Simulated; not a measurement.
Computed results, one entry a study.

```yaml
crystal:
  lattice:
    - [5.019252156, 0.0, 0.0]
    - [0.0, 5.019252156, 0.0]
    - [0.0, 0.0, 5.019252156]
  atoms:
    - { symbol: In, position: [0.0, 0.0, 0.0] }
    - { symbol: Ta, position: [0.5, 0.5, 0.5] }
    - { symbol: Se, position: [0.5, 0.5, 0.0] }
    - { symbol: Se, position: [0.5, 0.0, 0.5] }
    - { symbol: Se, position: [0.0, 0.5, 0.5] }
kpoints:
  mp_grid: { grid: [6, 6, 6] }
hamiltonian:
  xc: pbesol
scf:
  occupations: { method: methfessel_paxton, width: 0.15 }
output:
  eigenvalues: true
phonons:
  method: dfpt
  qmesh: [2, 2, 2]
  temperatures: { t_max: 1000, t_step: 50 }
  qpath:
    path:
      - [[0.0, 0.0, 0.0], [0.0, 0.5, 0.0], [0.5, 0.5, 0.0], [0.0, 0.0, 0.0], [0.5, 0.5, 0.5], [0.0, 0.5, 0.0]]
      - [[0.5, 0.5, 0.5], [0.5, 0.5, 0.0]]
    npoints: 10
# title: Lattice dynamics of TaInSe3 (model cell, started as cubic perovskite with Ta in the octahedra)
# method: DFT PBEsol, scalar-relativistic, plane waves, PAW
# program: unnamed code
# settings: cutoff 420 eV, 6×6×6 k-mesh, 2×2×2 q-mesh, Methfessel-Paxton occupations, smearing width 0.15 eV
# cost: 1 run, 6.8 min in all on 8 threads of Arm Neoverse N1, shared host (the runs of this entry)
# notes: The structure was built from a prototype and need not be the compound’s stable phase. The program’s warnings: vibrations at or below zero. With no gap, or one that is small against the smearing, the frequencies hang on the k mesh and the smearing, most of all near Kohn anomalies. Spin-orbit coupling is left out, which can matter for the heavy elements here. The starting cell was built on a prototype and not taken from a measurement, so the phase need not exist. These are harmonic frequencies at zero temperature: anharmonic shifts, linewidths and thermal expansion are left out.
# space group (within 0.01 Å): Pm-3m
# volume per atom: 25.3 Å³
# electronic character: no gap on this mesh
# highest optical mode at the zone centre (no LO-TO term): 225 cm⁻¹
# lowest optical zone-centre mode: -31.2 cm⁻¹
# lowest mode on the q mesh (acoustic modes at Γ apart): -71.4 cm⁻¹
# highest frequency on the path or at a solved wavevector: 300 cm⁻¹
# imaginary modes on the 2×2×2 q mesh: yes
```

[Logs are printed without paths, hosts, clocks, repeated set-up lines and the standing remarks that a program may print on its own settings, such as how far it seeks lower states.]

[Hosts, paths, dates, database ids (printed as entryN), source tags and the programs' standing remarks are cut or masked in the printed files.]
